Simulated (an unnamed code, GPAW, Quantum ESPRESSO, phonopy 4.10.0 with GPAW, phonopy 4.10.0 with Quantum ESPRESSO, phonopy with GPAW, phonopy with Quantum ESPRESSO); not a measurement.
**K3SI (Pm-3m): converging finite-displacement phonons**

Wanted: convergence of finite-displacement phonons of K3SI (Pm-3m).

Method: DFT LDA, plane waves, GBRV ultrasoft pseudopotentials (first level), in Quantum ESPRESSO 7.5.

The structure was built from a prototype and need not be the compound's stable phase.

**1. The starting structure**

Symmetry: Pm-3m, No. 221, cubic system. Conventional cell: a = 6.118 Å, b = 6.118 Å, c = 6.118 Å, α = 90.00°, β = 90.00°, γ = 90.00°. Nearest to I lie 12 K at 4.33 Å. Nearest to S lie 6 K at 3.06 Å. K has 2 S at 3.06 Å and 8 K at 4.33 Å and 4 I at 4.33 Å nearest. Farther neighbours and most contacts between anions are not listed.

**2. A first look**

A cheap run with smearing and empty bands tells whether the crystal has a gap, which sets the smearing width and the k meshes later on.

This step: DFT PBEsol, scalar-relativistic, plane waves, PAW; PAW set soft_1 (unnamed code).

The input, input.yaml:

```yaml
crystal:
  lattice:
    - [6.118, 0.0, 0.0]
    - [0.0, 6.118, 0.0]
    - [0.0, 0.0, 6.118]
  atoms:
    - { symbol: I, position: [0.0, 0.0, 0.0] }
    - { symbol: S, position: [0.5, 0.5, 0.5] }
    - { symbol: K, position: [0.5, 0.5, 0.0] }
    - { symbol: K, position: [0.5, 0.0, 0.5] }
    - { symbol: K, position: [0.0, 0.5, 0.5] }
kpoints:
  mp_grid: { grid: [4, 4, 4] }
hamiltonian:
  xc: pbesol
  pseudopotentials: { kind: paw, paw: { folder: soft_1 }, xc_functional: pbe }
scf:
  occupations: { method: gaussian, width: 0.1 }
output:
  forces: true
  stress: true
  eigenvalues: true
```

Command:

```sh
$ dft run input.yaml --threads 4 --pin off --max-ram 9216MiB --backend cpu --events-out ev --progress --plain --runs-dir out
```

Planned after this: the level's own cell, Quantum ESPRESSO LDA; forces on displaced atoms, Quantum ESPRESSO LDA (own cell); from forces to phonons, Quantum ESPRESSO LDA (own cell); displaced cells, k mesh 5×5×5; from forces to phonons, k mesh 5×5×5; side by side: Quantum ESPRESSO LDA GBRV ultrasoft 40 (own cell) and GPAW LDA 600, k 5x5x5; displaced cells, k mesh 1×1×1; force constants by phonopy, k mesh 1×1×1; side by side: Quantum ESPRESSO LDA GBRV ultrasoft 40 (own cell) and GPAW LDA 600, k 1x1x1; forces on displaced atoms, k mesh 2×2×2; force constants by phonopy, k mesh 2×2×2; side by side: Quantum ESPRESSO LDA GBRV ultrasoft 40 (own cell) and GPAW LDA 600, k 2x2x2; forces on displaced atoms, k mesh 3×3×3; from forces to phonons, k mesh 3×3×3; side by side: Quantum ESPRESSO LDA GBRV ultrasoft 40 (own cell) and GPAW LDA 600, k 3x3x3; displaced cells, k mesh 4×4×4; force constants by phonopy, k mesh 4×4×4; side by side: Quantum ESPRESSO LDA GBRV ultrasoft 40 (own cell) and GPAW LDA 600, k 4x4x4; all levels side by side. Settings of the main run: X LDA, P GBRV ultrasoft, cutoff 40 Ry, smearing width 0.002 Ry, 4×4×4 k-mesh, own relaxed cell on, 1×1×1 supercell, displacement 0.02 Å, n displaced cells 3.

**Question.** What will these runs give for the highest and lowest optical mode, Quantum ESPRESSO LDA GBRV ultrasoft 40 (own cell)?

Beside k 5x5x5, k 3x3x3 and k 4x4x4 hold all modes within the tolerance of 3 cm⁻¹, while k 1x1x1 moves one by 167.4 cm⁻¹. Against the plane-wave reference k 5x5x5 misses by 0.33 % of its highest frequency (root mean square), an offset that the series doesn't resolve (program, basis, potentials); k 3x3x3 comes nearer, at 0.21 %. With Quantum ESPRESSO LDA the optical modes of K3SI at the zone centre run from 34i to 260 cm⁻¹, so the structure is a saddle point at this level. Without the LO-TO term the highest polar mode is the transverse one.

| Item | Value |
| --- | --- |
| highest and lowest optical mode, Quantum ESPRESSO LDA GBRV ultrasoft 40 (own cell) | 260 and -34 cm⁻¹ |
| highest and lowest optical mode, GPAW LDA 600, k 5x5x5 | 259 and -34 cm⁻¹ |
| highest and lowest optical mode, GPAW LDA 600, k 1x1x1 | 225 and -202 cm⁻¹ |
| highest and lowest optical mode, GPAW LDA 600, k 2x2x2 | 256 and -43 cm⁻¹ |
| highest and lowest optical mode, GPAW LDA 600, k 3x3x3 | 259 and -35 cm⁻¹ |
| highest and lowest optical mode, GPAW LDA 600, k 4x4x4 | 259 and -34 cm⁻¹ |
| highest optical zone-centre mode (no LO-TO term) (first level) | 259.6 cm⁻¹ |

Every level has imaginary modes at the zone centre, so this structure is a saddle point. All members share one cell. These are harmonic frequencies at zero temperature: anharmonic shifts and linewidths and thermal expansion are left out. Spin-orbit coupling is left out, which can matter for the heavy elements here. The unnamed code's run uses PAW files made for PBE under another functional. The structure is a hypothetical one, built on a prototype.

Wall times in the study that this comes from, which may hold more runs than are used here (K3SI, 5 atoms), on shared hosts:

| program | run | level | k-mesh | cutoff | supercell | hardware | wall time |
| --- | --- | --- | --- | --- | --- | --- | --- |
| unnamed code | SCF | PBEsol | 4×4×4 | 420 eV | – | 4 threads of Arm Neoverse N1 | 2.7 s |

[Host names and launcher messages were left out of these logs when they were recorded.]

[Logs are printed without paths, hosts, clocks, repeated set-up lines and the standing remarks that a program may print on its own settings, such as how far it seeks lower states.]

[Hosts, paths, dates, database ids (printed as entryN), source tags and the programs' standing remarks are cut or masked in the printed files.]
